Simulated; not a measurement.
## How fast states decay through LiScTl2F6

Wanted: the relaxed cell of LiScTl2F6, its band edges and its decay constants. It is built by putting Li for Na in the NaScTl2F6 structure of space group Fm-3m, with the volume rescaled by atomic radii. The parent structure comes from the Materials Project.

Main program and level: unnamed code; LDA DFT, plane waves, PAW files, in the first sound run; inputs show where later runs differ.

Report form: the programs' logs are mostly left out.

The structure was built from a prototype and need not be the compound's stable phase.

**1. The structure**

The structure is cubic, space group Fm-3m (No. 225). Conventional cell: a = 8.515 Å, b = 8.515 Å, c = 8.515 Å, α = 90.00°, β = 90.00°, γ = 90.00°. Nearest to Li lie 6 F at 2.27 Å. Nearest to Sc lie 6 F at 1.99 Å. Nearest to Tl lie 12 F at 3.01 Å. Nearest to F lie 1 Sc at 1.99 Å and 1 Li at 2.27 Å. It derives from NaScTl2F6. Li for Na in the NaScTl2F6 structure of space group Fm-3m. Farther neighbours and most contacts between anions are not listed.

**2. Relaxing the new crystal**

The substituted atoms don't fit the parent's cell, so cell and atoms relax together. A small smearing keeps the run stable in case the gap closes on the way.

File input.yaml:

```yaml
crystal:
  lattice:
    - [0.0, 4.2574343979, 4.2574343979]
    - [4.2574343979, 0.0, 4.2574343979]
    - [4.2574343979, 4.2574343979, 0.0]
  atoms:
    - { symbol: Li, position: [0.5, 0.5, 0.5] }
    - { symbol: Sc, position: [0.0, 0.0, 0.0] }
    - { symbol: Tl, position: [0.25, 0.25, 0.25] }
    - { symbol: Tl, position: [0.75, 0.75, 0.75] }
    - { symbol: F, position: [0.766859, 0.233141, 0.233141] }
    - { symbol: F, position: [0.233141, 0.766859, 0.766859] }
    - { symbol: F, position: [0.233141, 0.766859, 0.233141] }
    - { symbol: F, position: [0.766859, 0.233141, 0.766859] }
    - { symbol: F, position: [0.233141, 0.233141, 0.766859] }
    - { symbol: F, position: [0.766859, 0.766859, 0.233141] }
kpoints:
  mp_grid: { grid: [4, 4, 4] }
scf:
  occupations: { method: gaussian, width: 0.03 }
hamiltonian:
  xc: lda
output:
  forces: true
  stress: true
relax:
  f_tol: 0.02
  max_steps: 60
  cell: {}
```

On the command line:

```bash
dft run input.yaml --threads 2 --pin off --max-ram 4096MiB --backend cpu --events-out ev --progress --plain --runs-dir out
```

The job ended after 9.4 s (2 threads of Intel Xeon Platinum 8488C (Sapphire Rapids), shared host; peak memory 0.51 GiB).

Relaxation path:

| step | energy less that of the first step (eV) | largest force component (eV/Å) | pressure (GPa) | volume (Å³) |
| --- | --- | --- | --- | --- |
| 1 | 0.0000 | 0.6396 | -3.69 | 154.34 |
| 2 | -0.5366 | 0.3083 | 1.01 | 135.45 |
| 3 | -0.5537 | 0.0681 | 0.39 | 135.00 |
| 4 | -0.5525 | 0.0005 | -0.05 | 135.47 |
| 5 | -0.5531 | 0.0008 | 0.00 | 135.33 |
| 6* | -0.5135 | 0.0014 | -0.63 | 135.33 |
| 7 | -0.5220 | 0.0013 | 0.02 | 134.01 |
| 8* | -0.5169 | 0.0012 | -0.03 | 134.01 |

Relaxation steps marked * repeat the geometry before them on a plane-wave basis chosen anew for their cell, so energy and pressure can jump there.

The run keeps the 48 symmetry operations that it works with, so distortions that break them were not tested.

| conventional cell, symmetrised | before | after | change |
| --- | --- | --- | --- |
| a (Å) | 8.515 | 8.123 | -4.6 % |
| b (Å) | 8.515 | 8.123 | -4.6 % |
| c (Å) | 8.515 | 8.123 | -4.6 % |
| volume (Å³/atom) | 15.43 | 13.40 | -13.2 % |

The atoms that moved most (Å, as changes of fractional coordinates times the final cell):

| atom | dx | dy | dz | length |
| --- | --- | --- | --- | --- |
| F10 | 0.000 | 0.000 | -0.109 | 0.109 |
| F8 | 0.000 | -0.109 | 0.000 | 0.109 |
| F6 | -0.109 | 0.000 | 0.000 | 0.109 |
| F5 | 0.109 | 0.000 | 0.000 | 0.109 |
| F7 | 0.000 | 0.109 | 0.000 | 0.109 |
| F9 | 0.000 | 0.000 | 0.109 | 0.109 |

Numbers from this step:

```
free energy  : -29358.5573 eV
Fermi energy : 7.604 eV
pressure     : -0.03170 GPa
```

The largest force component on a free atom ends at 0.0012 eV/Å.

**3. The bulk crystal and its band edges**

The energy window and the wavevectors of the next steps follow from the band edges, so these are searched first, off the mesh as well.

File input.yaml:

```yaml
crystal:
  lattice:
    - [0.0, 4.0616512687, 4.0616512687]
    - [4.0616512687, 0.0, 4.0616512687]
    - [4.0616512687, 4.0616512687, 0.0]
  atoms:
    - { symbol: Li, position: [0.5, 0.5, 0.5] }
    - { symbol: Sc, position: [0.0, 0.0, 0.0] }
    - { symbol: Tl, position: [0.25, 0.25, 0.25] }
    - { symbol: Tl, position: [0.75, 0.75, 0.75] }
    - { symbol: F, position: [0.7534264422, 0.2465735578, 0.2465735578] }
    - { symbol: F, position: [0.2465735578, 0.7534264422, 0.7534264422] }
    - { symbol: F, position: [0.2465735578, 0.7534264422, 0.2465735578] }
    - { symbol: F, position: [0.7534264422, 0.2465735578, 0.7534264422] }
    - { symbol: F, position: [0.2465735578, 0.2465735578, 0.7534264422] }
    - { symbol: F, position: [0.7534264422, 0.7534264422, 0.2465735578] }
kpoints:
  mp_grid: { grid: [6, 6, 6] }
  band_path: { path: [VBM, CBM], npoints: 30 }
scf:
  occupations: { method: fixed }
hamiltonian:
  xc: lda
output:
  eigenvalues: true
  write_potential: true
  write_density: true
  volumetric_format: npy
```

Wall time 6.8 s (2 threads); peak memory 0.48 GiB; 13 s of CPU time.

This step gave:

```
free energy         : -29358.5564 eV
Fermi energy        : 5.545 eV
gap on the k-mesh   : 4.119 eV
gap on path         : 4.119 eV, by band count; negative where bands overlap
direct gap on path  : 4.119 eV
edge places on path : 0, 0 1/A along the path
```

Levels at VBM (eV): -5.23, -4.94, -4.46, -3.62, -3.55, -3.37, -3.37, -3.30, -3.30, -3.20, -3.20, -3.04, -2.59, -2.59, -2.52, -2.24, -2.24, -1.89, -0.05, 0.00, 4.12, 5.18, 5.23, 5.23, 5.63, 5.63, 7.52, 7.80, 7.83.

The searched edges give 4.12 eV, as on the mesh.

**4. Complex bands, plane (001)**

This step: LDA DFT, plane waves, PAW files; complex bands by layer matching along the plane's normal.

The same crystal is laid in a cell whose first two vectors span the (001) plane (indices of the standard conventional cell, whose axes can be ordered otherwise than in the bulk input). At fixed energy and wavevector in the plane the solver finds all kz, real and complex. A few wavevectors are listed, (0, 0) and (-0.5, -0.5) in units of the plane's reciprocal vectors; the slowest state needn't be among them.

File input.yaml:

```yaml
crystal:
  lattice:
    - [5.74404231, 0.0, 0.0]
    - [0.0, 5.74404231, 0.0]
    - [2.872021155, 2.872021155, 4.061651269]
  atoms:
    - { symbol: Li, position: [0.5, 0.5, 0.0] }
    - { symbol: Sc, position: [0.0, 0.0, 0.0] }
    - { symbol: Tl, position: [0.25, 0.75, 0.5] }
    - { symbol: Tl, position: [0.75, 0.25, 0.5] }
    - { symbol: F, position: [0.2465735578, 0.7534264422, 0.0] }
    - { symbol: F, position: [0.7534264422, 0.2465735578, 0.0] }
    - { symbol: F, position: [0.2465735578, 0.2465735578, 0.0] }
    - { symbol: F, position: [0.7534264422, 0.7534264422, 0.0] }
    - { symbol: F, position: [0.7534264422, 0.7534264422, 0.4931471156] }
    - { symbol: F, position: [0.2465735578, 0.2465735578, 0.5068528844] }
kpoints:
  mp_grid: { grid: [6, 6, 6] }
scf:
  occupations: { method: fixed }
hamiltonian:
  xc: lda
output:
  eigenvalues: true
  transmission:
    leads: [[0, 0]]
    kpoints: [[0.0, 0.0], [-0.5, -0.5]]
    e_range: [-1.0, 5.12]
    de: 0.12
```

Wall time 58 s (2 threads); peak memory 0.99 GiB; 90 s of CPU time.

Numbers from this step:

| Quantity | Value |
| --- | --- |
| level to which the leads are filled | 2.059 eV from the Fermi level |
| decay constant at the filling level, zone centre | 0.2665 Å⁻¹ |
| decay constant at the filling level, slowest listed point | 0.2665 Å⁻¹ |

K parallel (0, 0); values up to 1.5 1/Å, a degenerate pair printed once or twice; energies at which all values exceed this have no row. Im kz of the slowest decaying states against energy, zero at the highest filled level on the SCF mesh:

```csv
energy (eV),decay 1 (Å⁻¹),decay 2 (Å⁻¹),decay 3 (Å⁻¹),decay 4 (Å⁻¹)
-1.00,0.552,0.755,0.787,0.828
-0.64,0.584,0.813,0.828,0.871
-0.40,0.602,0.847,0.850,0.893
-0.04,0.0346,0.624,0.876,0.892
0.20,0.125,0.194,0.637,0.890
0.56,0.196,0.296,0.652,0.908
0.80,0.223,0.343,0.661,0.920
1.16,0.249,0.399,0.671,0.939
1.40,0.259,0.430,0.677,0.969
1.76,0.267,0.470,0.683,0.904
2.12,0.265,0.504,0.688,0.870
2.36,0.260,0.524,0.689,0.806
2.72,0.245,0.552,0.690,0.749
2.96,0.231,0.569,0.690,0.715
3.32,0.200,0.593,0.665,0.687
3.56,0.172,0.608,0.631,0.684
3.92,0.106,0.578,0.631,0.679
4.16,0.539,0.646,0.674,0.862
4.52,0.475,0.664,0.673,0.837
4.76,0.425,0.657,0.698,0.814
5.12,0.342,0.482,0.643,0.751
```

K parallel (-0.5, -0.5); values up to 1.5 1/Å, a degenerate pair printed once or twice; energies at which all values exceed this have no row. Im kz of the slowest decaying states against energy, zero at the highest filled level on the SCF mesh:

| energy (eV) | decay 1 (Å⁻¹) | decay 2 (Å⁻¹) | decay 3 (Å⁻¹) | decay 4 (Å⁻¹) |
| --- | --- | --- | --- | --- |
| -1.00 | 0.478 | 0.562 | 0.627 | 0.739 |
| -0.64 | 0.508 | 0.558 | 0.650 | 0.772 |
| -0.40 | 0.522 | 0.524 | 0.663 | 0.791 |
| -0.04 | 0.236 | 0.535 | 0.680 | 0.813 |
| 0.20 | 0.483 | 0.539 | 0.561 | 0.690 |
| 0.56 | 0.541 | 0.548 | 0.702 | 0.779 |
| 0.80 | 0.539 | 0.568 | 0.708 | 0.847 |
| 1.16 | 0.531 | 0.583 | 0.717 | 0.856 |
| 1.40 | 0.523 | 0.587 | 0.721 | 0.861 |
| 1.76 | 0.506 | 0.584 | 0.726 | 0.866 |
| 2.12 | 0.483 | 0.575 | 0.730 | 0.868 |
| 2.36 | 0.463 | 0.566 | 0.731 | 0.869 |
| 2.72 | 0.428 | 0.548 | 0.731 | 0.869 |
| 2.96 | 0.398 | 0.534 | 0.731 | 0.869 |
| 3.32 | 0.342 | 0.509 | 0.729 | 0.869 |
| 3.56 | 0.293 | 0.491 | 0.727 | 0.869 |
| 3.92 | 0.182 | 0.461 | 0.722 | 0.876 |
| 4.16 | 0.440 | 0.718 | 0.807 | 0.890 |
| 4.52 | 0.418 | 0.641 | 0.710 | 0.938 |
| 4.76 | 0.448 | 0.704 | 0.944 | 0.954 |
| 5.12 | 0.155 | 0.566 | 0.693 | 0.948 |

At the listed wavevectors the last open channel is at -0.04 eV and the next at +4.16 eV on the grid. At +2.00 eV, the grid energy nearest the filling level (the middle of the gap on the SCF mesh), the slowest state at the listed wavevectors decays with κ = 0.267 Å⁻¹, its amplitude falling by e over 3.8 Å. Through 1 nm of this crystal that state's transmission falls by exp(−2 × 0.267 Å⁻¹ × 10 Å) = 0.0048.

**5. Decay over the two-dimensional zone**

The listed points could miss the slowest state, so one energy near mid-gap is solved on a mesh of 8×8.

Changes to input.yaml since step 4:

```diff
@@ -24,6 +24,2 @@
   eigenvalues: true
-  transmission:
-    leads: [[0, 0]]
-    kpoints: [[0.0, 0.0], [-0.5, -0.5]]
-    e_range: [-1.0, 5.12]
-    de: 0.12
+  transmission: { leads: [[0, 0]], kmesh: [8, 8], e_range: [2.06, 2.07], de: 0.05 }
```

The job ended after 23 s (2 threads; peak memory 1 GiB).

Numbers from this step:

* least decay constant on the mesh: 0.266 Å⁻¹

Slowest decay constant (1/Å; 0 where a channel is open) over k1 and k2. At 2.0600 eV from the Fermi level.

Values, 8 rows by 8 columns:
```
0.547 0.525 0.493 0.488 0.492 0.488 0.493 0.525
0.658 0.493 0.390 0.346 0.333 0.346 0.390 0.493
0.587 0.488 0.346 0.296 0.281 0.296 0.346 0.488
0.557 0.492 0.333 0.281 0.266 0.281 0.333 0.492
0.587 0.488 0.346 0.296 0.281 0.296 0.346 0.488
0.658 0.493 0.390 0.346 0.333 0.346 0.390 0.493
0.547 0.525 0.493 0.488 0.492 0.488 0.493 0.525
0.487 0.547 0.658 0.587 0.557 0.587 0.658 0.547
```
Columns: k1 (b1) from -0.5 to 0.375; rows upwards: k2 (b2) from -0.5 to 0.375.

The least value on the mesh is 0.266 Å⁻¹ at +2.06 eV. At that energy the listed points give about 0.266 Å⁻¹ by interpolation, so the mesh holds no clearly slower state.

**6. Complex bands, plane (111)**

The same for the (111) plane, at (0, 0) and (0, -0.5), to see how the decay depends on direction.

File input.yaml:

```yaml
crystal:
  lattice:
    - [5.74404231, 0.0, 0.0]
    - [2.872021155, 4.974486561, 0.0]
    - [2.872021155, 1.658162187, 4.689990907]
  atoms:
    - { symbol: Li, position: [0.5, 0.5, 0.5] }
    - { symbol: Sc, position: [0.0, 0.0, 0.0] }
    - { symbol: Tl, position: [0.75, 0.75, 0.75] }
    - { symbol: Tl, position: [0.25, 0.25, 0.25] }
    - { symbol: F, position: [0.7534264422, 0.7534264422, 0.2465735578] }
    - { symbol: F, position: [0.2465735578, 0.2465735578, 0.7534264422] }
    - { symbol: F, position: [0.2465735578, 0.7534264422, 0.2465735578] }
    - { symbol: F, position: [0.7534264422, 0.2465735578, 0.7534264422] }
    - { symbol: F, position: [0.7534264422, 0.2465735578, 0.2465735578] }
    - { symbol: F, position: [0.2465735578, 0.7534264422, 0.7534264422] }
kpoints:
  mp_grid: { grid: [6, 6, 6] }
scf:
  occupations: { method: fixed }
hamiltonian:
  xc: lda
output:
  eigenvalues: true
  transmission:
    leads: [[0, 0]]
    kpoints: [[0.0, 0.0], [0.0, -0.5]]
    e_range: [-1.0, 5.12]
    de: 0.12
```

It took 51 s on 2 threads; peak memory 0.88 GiB; 74 s of CPU time.

This step gave:

* decay constant at the filling level, zone centre: 0.3633 Å⁻¹
* decay constant at the filling level, slowest listed point: 0.3532 Å⁻¹

K parallel (0, 0); values up to 1.5 1/Å, a degenerate pair printed once or twice; energies at which all values exceed this have no row. Table of Im kz of the slowest decaying states by energy, zero at the highest filled level on the SCF mesh:

```csv
energy (eV),decay 1 (Å⁻¹),decay 2 (Å⁻¹),decay 3 (Å⁻¹),decay 4 (Å⁻¹)
-1.00,0.740,0.786,0.812,0.846
-0.64,0.797,0.827,0.858,0.887
-0.40,0.0965,0.830,0.850,0.880
-0.04,0.195,0.872,0.880,0.901
0.20,0.240,0.895,0.897,0.909
0.56,0.287,0.914,0.918,0.924
0.80,0.309,0.914,0.930,0.939
1.16,0.334,0.909,0.944,0.945
1.40,0.346,0.904,0.944,0.952
1.76,0.358,0.894,0.941,0.961
2.12,0.365,0.881,0.935,0.965
2.36,0.366,0.871,0.930,0.965
2.72,0.365,0.855,0.918,0.963
2.96,0.361,0.843,0.909,0.958
3.32,0.350,0.826,0.891,0.945
3.56,0.340,0.815,0.876,0.932
3.92,0.319,0.807,0.845,0.897
4.16,0.300,0.797,0.850,0.865
4.52,0.257,0.746,0.793,0.810
4.76,0.120,0.283,0.713,0.717
5.12,0.287,0.381,0.490,0.688
```

K parallel (0, -0.5); values up to 1.5 1/Å, a degenerate pair printed once or twice; energies at which all values exceed this have no row. The Im kz of the slowest decaying states by energy, zero at the highest filled level on the SCF mesh:

| energy (eV) | decay 1 (Å⁻¹) | decay 2 (Å⁻¹) | decay 3 (Å⁻¹) | decay 4 (Å⁻¹) |
| --- | --- | --- | --- | --- |
| -1.00 | 0.354 | 0.504 | 0.554 | 0.592 |
| -0.64 | 0.208 | 0.368 | 0.512 | 0.698 |
| -0.40 | 0.169 | 0.505 | 0.733 | 0.735 |
| -0.04 | 0.0592 | 0.533 | 0.764 | 0.772 |
| 0.20 | 0.199 | 0.297 | 0.550 | 0.779 |
| 0.56 | 0.289 | 0.404 | 0.568 | 0.794 |
| 0.80 | 0.319 | 0.443 | 0.576 | 0.799 |
| 1.16 | 0.344 | 0.483 | 0.583 | 0.802 |
| 1.40 | 0.352 | 0.501 | 0.586 | 0.801 |
| 1.76 | 0.356 | 0.521 | 0.586 | 0.794 |
| 2.12 | 0.350 | 0.534 | 0.583 | 0.782 |
| 2.36 | 0.342 | 0.539 | 0.578 | 0.770 |
| 2.72 | 0.322 | 0.545 | 0.569 | 0.748 |
| 2.96 | 0.302 | 0.546 | 0.560 | 0.729 |
| 3.32 | 0.263 | 0.543 | 0.547 | 0.695 |
| 3.56 | 0.227 | 0.529 | 0.546 | 0.669 |
| 3.92 | 0.141 | 0.504 | 0.547 | 0.622 |
| 4.16 | 0.483 | 0.552 | 0.585 | 0.755 |
| 4.52 | 0.383 | 0.520 | 0.525 | 0.614 |
| 4.76 | 0.194 | 0.468 | 0.572 | 0.598 |
| 5.12 | 0.275 | 0.377 | 0.605 | 0.660 |

At the listed wavevectors the last open channel is at -0.04 eV and the next at +4.16 eV on the grid. At +2.00 eV, the grid energy nearest the filling level (the middle of the gap on the SCF mesh), the slowest state at the listed wavevectors decays with κ = 0.353 Å⁻¹, its amplitude falling by e over 2.8 Å; the first such run, plane (001), gave 0.267 Å⁻¹.

[end of part 1 of 2]

[Logs are printed without paths, hosts, clocks, repeated set-up lines and the standing remarks that a program may print on its own settings, such as how far it seeks lower states.]

[Hosts, paths, dates, database ids (printed as entryN), source tags and the programs' standing remarks are cut or masked in the printed files.]
